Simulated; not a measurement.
# Simulated STM of Al(321), part 2 of 3

Wanted: filled- and empty-state images of Al(321).

Plane-wave DFT, r2SCAN, built-in PAW (the session's first sound run).

So far, work function, upper face (eV): step 2 (relaxation) 4.27.

## (3) Images and spectra

This step: plane-wave DFT, r2SCAN, built-in PAW; Tersoff-Hamann images.

In the Tersoff-Hamann model the current follows the density of the states between the Fermi level and the bias, at the tip's place. That density is a faint tail, so the mesh is dense, empty bands are added and converged tightly, and narrow windows give the spectrum.

File input.yaml:

```yaml
crystal:
  lattice:
    - [4.96021673, 0.0, 0.0]
    - [-1.65340558, 6.18647719, 0.0]
    - [0.0, 0.0, 25.659264238]
  atoms:
    - { symbol: Al, position: [0.28571429, 0.35714286, 0.3312643699] }
    - { symbol: Al, position: [0.71428571, 0.14285714, 0.3523563237] }
    - { symbol: Al, position: [0.14285714, 0.92857143, 0.3734482774] }
    - { symbol: Al, position: [0.57142857, 0.71428571, 0.3945402312] }
    - { symbol: Al, position: [0.0, 0.5, 0.415632185] }
    - { symbol: Al, position: [0.4245601444, 0.2849001564, 0.4346787701] }
    - { symbol: Al, position: [0.8522745052, 0.0658953334, 0.4561348444] }
    - { symbol: Al, position: [0.280592609, 0.8510069705, 0.4773366413] }
    - { symbol: Al, position: [0.7057707879, 0.6326339058, 0.4982601411] }
    - { symbol: Al, position: [0.1321460152, 0.4189933611, 0.517223723] }
    - { symbol: Al, position: [0.5624947215, 0.2027451722, 0.5372067942] }
    - { symbol: Al, position: [-0.0131697084, -0.0174029102, 0.5577310938] }
    - { symbol: Al, position: [0.4137929471, 0.7635058184, 0.581506312] }
    - { symbol: Al, position: [0.8414956825, 0.5539590941, 0.6045140127] }
    - { symbol: Al, position: [0.2693466826, 0.3394799944, 0.6183284618] }
    - { symbol: Al, position: [0.6926746956, 0.118387506, 0.6399812878] }
    - { symbol: Al, position: [0.1248828162, 0.9239021127, 0.6584392633] }
kpoints:
  mp_grid: { grid: [12, 10, 1] }
hamiltonian:
  xc: r2scan
scf:
  occupations: { method: fermi_dirac, width: 0.05 }
  convergence: { dr2_threshold: 1.0e-09 }
  n_extra_bands: 33
efield:
  axis: 3
  dipole_correction: true
  ramp_position: 0.97
  ramp_width: 0.06
output:
  band_densities:
    - { e_range: [-0.3, 0] }
    - { e_range: [-1.0, 0] }
    - { e_range: [-2.0, 0] }
    - { e_range: [0, 0.3] }
    - { e_range: [0, 1.0] }
    - { e_range: [0, 2.0] }
    - { e_range: [-2.0, -1.8] }
    - { e_range: [-1.8, -1.6] }
    - { e_range: [-1.6, -1.4] }
    - { e_range: [-1.4, -1.2] }
    - { e_range: [-1.2, -1.0] }
    - { e_range: [-1.0, -0.8] }
    - { e_range: [-0.8, -0.6] }
    - { e_range: [-0.6, -0.4] }
    - { e_range: [-0.4, -0.2] }
    - { e_range: [-0.2, 0.0] }
    - { e_range: [0.0, 0.2] }
    - { e_range: [0.2, 0.4] }
    - { e_range: [0.4, 0.6] }
    - { e_range: [0.6, 0.8] }
    - { e_range: [0.8, 1.0] }
    - { e_range: [1.0, 1.2] }
    - { e_range: [1.2, 1.4] }
    - { e_range: [1.4, 1.6] }
    - { e_range: [1.6, 1.8] }
    - { e_range: [1.8, 2.0] }
  band_residual_tolerance: 0.0001
  dos: { projected: true, e_range: [-5, 4] }
  write_potential: true
  write_density: true
  volumetric_format: npy
```

Command:

```console
$ dft run input.yaml --threads 2 --pin off --max-ram 3072MiB --backend cpu --events-out ev --progress --plain --runs-dir out
```

Numbers of over 12 decimals in the logs are rounded to 6 here.

Log:

```text
[...]
Crystal: 17 atoms, lattice volume = 787.387 Å³
Basis set: ecut = 500 eV, 19955 PW (Γ), exchange–correlation on 160×192×768 points (64 copies of the dense FFT grid, shifted against one another)
Bands: 59, of which v1, the nominal top of the filled ones, is band 26 counted from 1 (25 counted from 0)
Symmetry: 1 space group operations
[...]
k-points: 62 of 120 (time reversal used)
[...]
SCF iter   1: F=—  HF=-9182.556308 eV  |F-HF|=—  |Δ(HF+E_count)|=         —  Δρ=2.24e-3  dr2=8.59e-2  dr2_τ=6.27e-2  ethr=1.77e-3  p=-0.002 e·Å  D=-4.96e-4 V/Å  ΔV_dip=0.01 eV  dr2_dipole=2.20e-4  V_vac-E_F(+/−)=4.05/4.04 eV  ⟨swp⟩=7.9  Hψ=19815  notcnv=0  defer=1033
[...]
SCF iter   8: F=-9182.657986 eV  HF=-9182.657986 eV  |F-HF|=3.17e-10  |Δ(HF+E_count)|=   3.53e-9  Δρ=1.46e-7  dr2=3.24e-10  dr2_τ=1.44e-12  ethr=1.96e-12  p=0.003 e·Å  D=6.08e-4 V/Å  ΔV_dip=-0.02 eV  dr2_dipole=8.85e-12  V_vac-E_F(+/−)=4.28/4.29 eV  ⟨swp⟩=31.4  Hψ=35015  notcnv=0
SCF 1 converged in 8 iterations: F = -9182.657986 eV  dr2 = 3.24e-10
[...]
WARN: The input density's exchange-correlation potential varies sharply where the density is thin. Do not read a vacuum level from v_tot or v_xc, or from such a field of the output density. On a cell that repeats whose density bears no net charge and no dipole along the vacuum's axis use v_es (v_loc + v_h of the components); under efield.dipole_correction with no amplitude use v_es + v_field, which holds any external [...]
SCF converged after 8 iterations
Free energy (F): -9182.657986 eV
[...]
Internal energy: -9182.607354 eV  (E = F + TS)
E sigma→0 (E₀):  -9182.632670 eV
Entropy (-TS):   -0.050632 eV (-2.978 meV/atom)
Fermi energy:    0.117782 eV
Dipole field:    D = 0.000611 V/Å  (p = 0.002657 e·Å, saw-weighted, corrected)
Work function:   Φ+ = 4.2779 eV   Φ− = 4.2935 eV
[...]
--- Band table (eV; the first three rows and the last of 62) ---
  k-point 0: bands = [... 22 lower, -1.0701, -0.8518, -0.3117, -0.0215, 0.5268, 0.9113, 1.0202, 1.1373, ... 29 higher]
  k-point 1: bands = [... 22 lower, -1.0363, -0.8001, -0.4479, 0.2377, 0.3759, 0.6713, 0.8039, 1.0231, ... 29 higher]
  k-point 2: bands = [... 22 lower, -1.0633, -0.6443, -0.3331, -0.1509, 0.3480, 0.3954, 0.7262, 0.9566, ... 29 higher]
  k-point 61: bands = [... 22 lower, -0.4177, 0.2905, 0.7205, 0.8512, 1.0196, 1.0765, 1.2502, 1.4308, ... 29 higher]
--- Band densities, each state counted as filled ---
  window                                       electrons  max residual (eV)  cut levels
  e_range: [-0.3, 0]                            2.300000             6.7e-6           0
  e_range: [-1, 0]                              7.283333             6.7e-6           0
  e_range: [-2, 0]                             13.716667             6.7e-6           0
  e_range: [0, 0.3]                             1.833333             4.8e-5           0
  e_range: [0, 1]                               7.283333             5.0e-5           0
  e_range: [0, 2]                              15.016667             5.0e-5           0
  e_range: [-2, -1.8]                           1.066667             2.8e-6           0
  e_range: [-1.8, -1.6]                         1.600000             2.7e-6           0
  e_range: [-1.6, -1.4]                         1.483333             3.3e-6           0
  e_range: [-1.4, -1.2]                         1.083333             3.4e-6           0
  e_range: [-1.2, -1]                           1.200000             3.1e-6           0
  e_range: [-1, -0.8]                           1.216667             3.4e-6           0
  e_range: [-0.8, -0.6]                         1.716667             3.4e-6           0
  e_range: [-0.6, -0.4]                         1.283333             3.3e-6           0
  e_range: [-0.4, -0.2]                         1.733333             3.8e-6           0
  e_range: [-0.2, 0]                            1.333333             6.7e-6           0
  e_range: [0, 0.2]                             1.066667             4.5e-5           0
  e_range: [0.2, 0.4]                           1.416667             5.0e-5           0
  e_range: [0.4, 0.6]                           1.416667             4.8e-5           0
  e_range: [0.6, 0.8]                           1.650000             3.3e-5           0
  e_range: [0.8, 1]                             1.733333             3.2e-5           0
  e_range: [1, 1.2]                             1.500000             3.4e-5           0
  e_range: [1.2, 1.4]                           1.366667             3.3e-5           0
  e_range: [1.4, 1.6]                           1.750000             3.4e-5           0
  e_range: [1.6, 1.8]                           1.500000             3.5e-5           0
  e_range: [1.8, 2]                             1.616667             3.2e-5           0
```

Run time: 2.5 min. Hardware: 2 threads of AMD EPYC 9R45, shared host; peak memory 2.7 GiB; 4.9 min of CPU time.

Reading the cycles: dr2 is the Hartree energy of the density residual (eV), the measure of convergence; HF is the Harris–Foulkes estimate of the energy, which meets the free energy F at convergence.

Numbers from this step:

```yaml
energy_at_zero_smearing: -9182.6327 eV
work_function_upper_face: 4.278 eV
dipole_along_the_normal: 0.002657 e·Å
decay_constant_at_minus_0p3_v: 1.189 Å⁻¹
decay_constant_at_minus_1_v: 1.211 Å⁻¹
decay_constant_at_minus_2_v: 1.239 Å⁻¹
decay_constant_at_plus_0p3_v: 1.153 Å⁻¹
decay_constant_at_plus_1_v: 1.093 Å⁻¹
decay_constant_at_plus_2_v: 0.9876 Å⁻¹
```

Tip height over the top atom over a1 and a2. Constant current at the density 1.734e-03 e/Å^3, sample bias +2 V.

Ten even steps from '_' (1.80 Å) to '@' (3.00 Å):
```
@@@@@@@@@@@@@@%%####****++++****####%%%%
@@@@@@@@@@@@@@%%##****++++++++**####%%@@
@@@@@@@@@@@@%%%%##**++++====++****##%%@@
@@@@@@@@@@%%%%##**++==========++**##%%%%
%%@@@@%%%%%%##**++==--------==++**####%%
%%%%%%%%####**++==--::::::::--==++**####
########****++==--::........::--==++**##
******++++==--::::..______....::--==++++
========----::....__________..::::--====
------::::::....______________..::::----
::::..........__________________......::
................________________........
....................________............
........................................
........................::::::::::::::..
::::::::::::::::::::::::::------------::
--::::::::::::::::::------==========----
----------------------==================
========================++++++++++++++==
++++++******++++++++++++++++++++++++++++
****##########**************************
####%%%%%%%%######********************##
%%%%%%@@@@%%%%%%####**************######
%%@@@@@@@@@@%%%%####**************####%%
```
Columns: a1 from 0 to 0.95; rows upwards: a2 from 0 to 0.958.

Tip height over the top atom over a1 and a2. Constant current at the density 5.409e-06 e/Å^3, sample bias -0.3 V.

Ten even steps from '_' (3.44 Å) to '@' (4.34 Å):
```
@@@@@@@@@@@@@@%%%%##**++++++++++**##%%%%
@@@@@@@@@@@@@@%%##**++++====++++**##%%%%
@@@@@@@@@@@@%%%%##**++==--====++**##%%%%
@@@@@@@@@@%%%%##**++==------==++**##%%%%
%%@@@@%%%%%%##**++==--::::::--++**####%%
%%%%%%%%####**++==--::....::--==++**####
##########**++==--::..__....--==++****##
**********++==--::..______..::--==++****
++**++++++==--::..________..::--====++++
++++======--::::..________....::--======
======----::::....________....::::----==
----------::::................::::------
----------::::::::........::::::::------
----------------::::::::::::::::--------
==============------------------------==
======++++++============================
++++++++++++++++++++++==============++++
********************++++++++++++++++++++
**##############********++++++++++++****
######%%%%%%%%######******++++++******##
##%%%%%%%%%%%%%%####******++++******####
%%%%@@@@@@@@%%%%%%####****++++******##%%
%%@@@@@@@@@@@@%%%%####**++++++****####%%
@@@@@@@@@@@@@@%%%%##****++++++****##%%%%
```
Columns: a1 from 0 to 0.95; rows upwards: a2 from 0 to 0.958.

Tip height over the top atom over a1 and a2. Constant current at the density 1.564e-05 e/Å^3, sample bias -1 V.

Values in Å, 12 rows by 16 columns, each cell a mean:
```
4.32 4.34 4.35 4.34 4.30 4.25 4.18 4.11 4.02 3.96 3.95 3.97 4.05 4.13 4.20 4.26
4.32 4.34 4.34 4.32 4.27 4.21 4.13 4.04 3.95 3.90 3.90 3.95 4.05 4.14 4.21 4.27
4.26 4.27 4.27 4.24 4.18 4.10 4.02 3.92 3.83 3.80 3.83 3.90 4.01 4.10 4.17 4.23
4.15 4.15 4.14 4.10 4.03 3.94 3.85 3.76 3.68 3.67 3.73 3.81 3.93 4.01 4.08 4.12
3.99 3.98 3.96 3.91 3.83 3.75 3.66 3.58 3.53 3.55 3.61 3.70 3.80 3.88 3.93 3.97
3.81 3.80 3.77 3.72 3.66 3.59 3.53 3.48 3.46 3.48 3.53 3.60 3.68 3.74 3.78 3.81
3.70 3.69 3.67 3.64 3.59 3.56 3.53 3.51 3.50 3.52 3.55 3.58 3.63 3.66 3.69 3.70
3.72 3.72 3.71 3.70 3.69 3.67 3.65 3.64 3.63 3.63 3.64 3.66 3.68 3.70 3.71 3.72
3.84 3.86 3.87 3.87 3.86 3.85 3.83 3.81 3.78 3.77 3.77 3.77 3.78 3.79 3.81 3.83
4.00 4.03 4.04 4.05 4.04 4.02 3.99 3.96 3.92 3.89 3.87 3.86 3.88 3.90 3.93 3.96
4.15 4.18 4.20 4.20 4.18 4.15 4.11 4.06 4.00 3.96 3.93 3.93 3.96 4.00 4.05 4.10
4.26 4.29 4.30 4.30 4.27 4.23 4.18 4.11 4.04 3.98 3.96 3.97 4.02 4.08 4.14 4.20
```
Columns: a1 from 0 to 0.95; rows upwards: a2 from 0 to 0.958.

Tip height over the top atom over a1 and a2. Constant current at the density 2.225e-05 e/Å^3, sample bias -2 V.

Ten even steps from '0' (3.43 Å) to '9' (4.35 Å):
```
99999998876666677889
99999998776666677889
99999988766656677889
99999887765555677889
99998877655455667888
88888776554444567788
88877665443334556777
77766554332233455667
66655443221122345556
55544322110112234455
44333211000001223344
33222110000001122233
22211100000000112222
22111100000001111222
22221111111111122222
22222222222222222222
33333333333333333333
44444444444333344444
55566555554444444555
66677666655555555566
77777777666555556667
88888887776665666777
89999888776666667778
99999988877666667788
```
Columns: a1 from 0 to 0.95; rows upwards: a2 from 0 to 0.958.

Density over a1 and a2. Constant height 4 Å over the top atom, sample bias +0.3 V.

Ten even steps from '_' (1.47 × 1e-6 e/Å³) to '@' (8.25 × 1e-6 e/Å³):
```
%%@@@@@@@@%%%%##**++==--------====++**##
%%@@@@@@@@%%##**++==----::::----==++**##
##%%%%%%%%##**++==--::::::::::----==++**
**######****++==--::::........::--==++**
++******++====--::......__....::::--==++
==========----::....________....::::--==
----------::::....____________....::::--
::::::::::....__________________....::::
............______________________......
..........__________________________....
......________________________________..
....____________________________________
........................................
........................................
::::::::::::::::::::::::::::::::......::
::::::::--------::::::::::::::::::::::::
----------------------------------------
========================------------====
++++++++**++++++++++==================++
******######******++++============++++++
######%%%%######****++++========++++****
##%%%%@@%%%%%%##****++++========++++**##
%%@@@@@@@@@@%%##****++==========++++**##
%%@@@@@@@@@@%%##**++======--====++++**##
```
Columns: a1 from 0 to 0.95; rows upwards: a2 from 0 to 0.958.

Local density of states 4 A over the top atom against energy, zero at the Fermi level; values in e/(Å³ eV):

```csv
energy (eV),mean over the cell,over Al (atom 17)
-1.90,2.5e-6,6.6e-6
-1.70,5.3e-6,1.3e-5
-1.50,8.1e-6,2.0e-5
-1.30,9.3e-6,2.3e-5
-1.10,7.8e-6,1.9e-5
-0.90,1.0e-5,2.6e-5
-0.70,2.0e-5,5.5e-5
-0.50,1.2e-5,3.0e-5
-0.30,2.1e-5,5.5e-5
-0.10,1.5e-5,3.2e-5
0.10,1.0e-5,2.0e-5
0.30,1.8e-5,3.4e-5
0.50,1.9e-5,3.8e-5
0.70,2.7e-5,6.3e-5
0.90,4.4e-5,1.0e-4
1.10,5.8e-5,1.3e-4
1.30,5.8e-5,1.1e-4
1.50,6.5e-5,1.3e-4
1.70,6.9e-5,1.4e-4
1.90,7.6e-5,1.4e-4
```

States from -1 to 0 eV. The planar mean of the window's density by height over the top atom:

```csv
height over the top atom (Å),planar mean of the window's density (e/Å³)
1.50,0.00481
1.75,0.00294
2.00,0.00173
2.25,1.0e-3
2.50,5.6e-4
2.75,3.1e-4
3.00,1.7e-4
3.25,9.6e-5
3.50,5.2e-5
3.75,2.9e-5
4.00,1.6e-5
4.25,8.5e-6
4.50,4.6e-6
4.75,2.5e-6
5.00,1.4e-6
5.25,7.5e-7
5.50,4.1e-7
5.75,2.2e-7
6.00,1.2e-7
6.25,6.7e-8
6.50,3.7e-8
6.75,2.0e-8
7.00,1.1e-8
```

Projected DOS per atom over height of the atomic layer and energy from the Fermi level. Layers: Al Al Al Al Al Al Al Al Al Al Al Al Al Al2 Al Al from below.

Ten even steps from '0' (0.211 states/eV) to '9' (0.732 states/eV), each cell a mean:
```
7444343343343446
7533332333333345
6753343434343465
6544332434233455
7433232323232346
7553222333222457
8453323232323447
7654433232434567
4443312222222444
3321111111211233
9443344333433349
9342222222222338
6321110111011236
6534221323222345
3323111122111233
3322122111221233
4443333222333444
4533223222322354
2222211111112222
1222211121112221
0112100111001110
0111111101111110
```
Columns: height of the atomic layer (Å) from 8.5 to 16.9 (not evenly spaced); rows upwards: energy from the Fermi level (eV) from -4.97 to 3.92.

Band density in the cb plane at fractional x = 0.125, with atoms of Al within 0.2 Å of it.

Ten steps, logarithmic in the rise over the least value, from '0' (0.00 × 1e-2 Å⁻³) to '9' (1.52 × 1e-2 Å⁻³), each cell a mean:
```
01235679975688888888888789999656998753210000
01234678876678888888888889998657998753210000
01124568887888788889888888888889998653100000
00123467888887789999888888888899987642100000
01123456788887889998877888777888876532100000
01233456778888889998777888777777765421000000
11234567778888898888888888877776554321000000
12346778888887888888888888887766543210000000
13457889999987888887678888888776543210000000
23568999999988888886567888888876543210000000
23578999999888888887668888888887643211000000
24578998888887888888788889888887654321000000
23568998888877788888888999988888764321000000
23467888888777788887888999998888765431100000
12456788988877788887888888999888876532100000
12356789998888888877888889999989987542100000
12345689997788888878888779999878998643100000
```
Columns run along c (16.0 Å, from fractional 0.23 to 0.85 of the cell), rows up along b (6.4 Å). Atoms in or near the plane, at fractional coordinates: Al at (0.37, 0.93), Al at (0.52, 0.42), Al at (0.66, 0.92).

Band density in the cb plane at fractional x = 0.125, with atoms of Al within 0.2 Å of it.

Values in units of 1e-2 Å⁻³, 9 rows by 16 columns, each cell a mean:
```
0.0 0.3 2.0 1.8 1.8 2.7 2.2 2.9 2.6 3.9 2.3 2.3 3.2 0.4 0.0 0.0
0.0 0.2 1.4 2.7 2.4 2.2 2.5 2.5 2.3 2.9 2.5 4.2 2.7 0.3 0.0 0.0
0.0 0.2 0.8 2.0 2.4 2.5 2.9 1.8 1.9 2.5 2.1 2.7 1.1 0.2 0.0 0.0
0.1 0.5 1.1 1.7 2.4 2.6 2.3 2.1 2.2 2.2 1.5 0.9 0.3 0.1 0.0 0.0
0.2 1.3 2.9 2.6 2.8 2.4 2.4 1.3 2.2 2.2 2.2 0.8 0.2 0.0 0.0 0.0
0.3 2.2 4.0 2.8 2.9 2.5 2.9 1.0 2.4 2.6 2.9 1.3 0.2 0.0 0.0 0.0
0.3 1.8 3.2 2.4 2.0 2.1 2.8 2.1 2.8 2.5 2.7 1.5 0.3 0.0 0.0 0.0
0.1 0.8 2.2 2.9 2.0 2.2 2.2 1.9 2.6 2.8 2.8 1.8 0.7 0.1 0.0 0.0
0.1 0.4 2.0 3.3 2.3 2.6 2.0 2.4 2.1 3.6 3.0 2.6 1.8 0.3 0.0 0.0
```
Columns run along c (16.0 Å, from fractional 0.23 to 0.85 of the cell), rows up along b (6.4 Å). Atoms in or near the plane, at fractional coordinates: Al at (0.37, 0.93), Al at (0.52, 0.42), Al at (0.66, 0.92).

(Part 2 of 3 ends here.)

[Logs are printed without paths, hosts, clocks, repeated set-up lines and the standing remarks that a program may print on its own settings, such as how far it seeks lower states.]

[Hosts, paths, dates, database ids (printed as entryN), source tags and the programs' standing remarks are cut or masked in the printed files.]
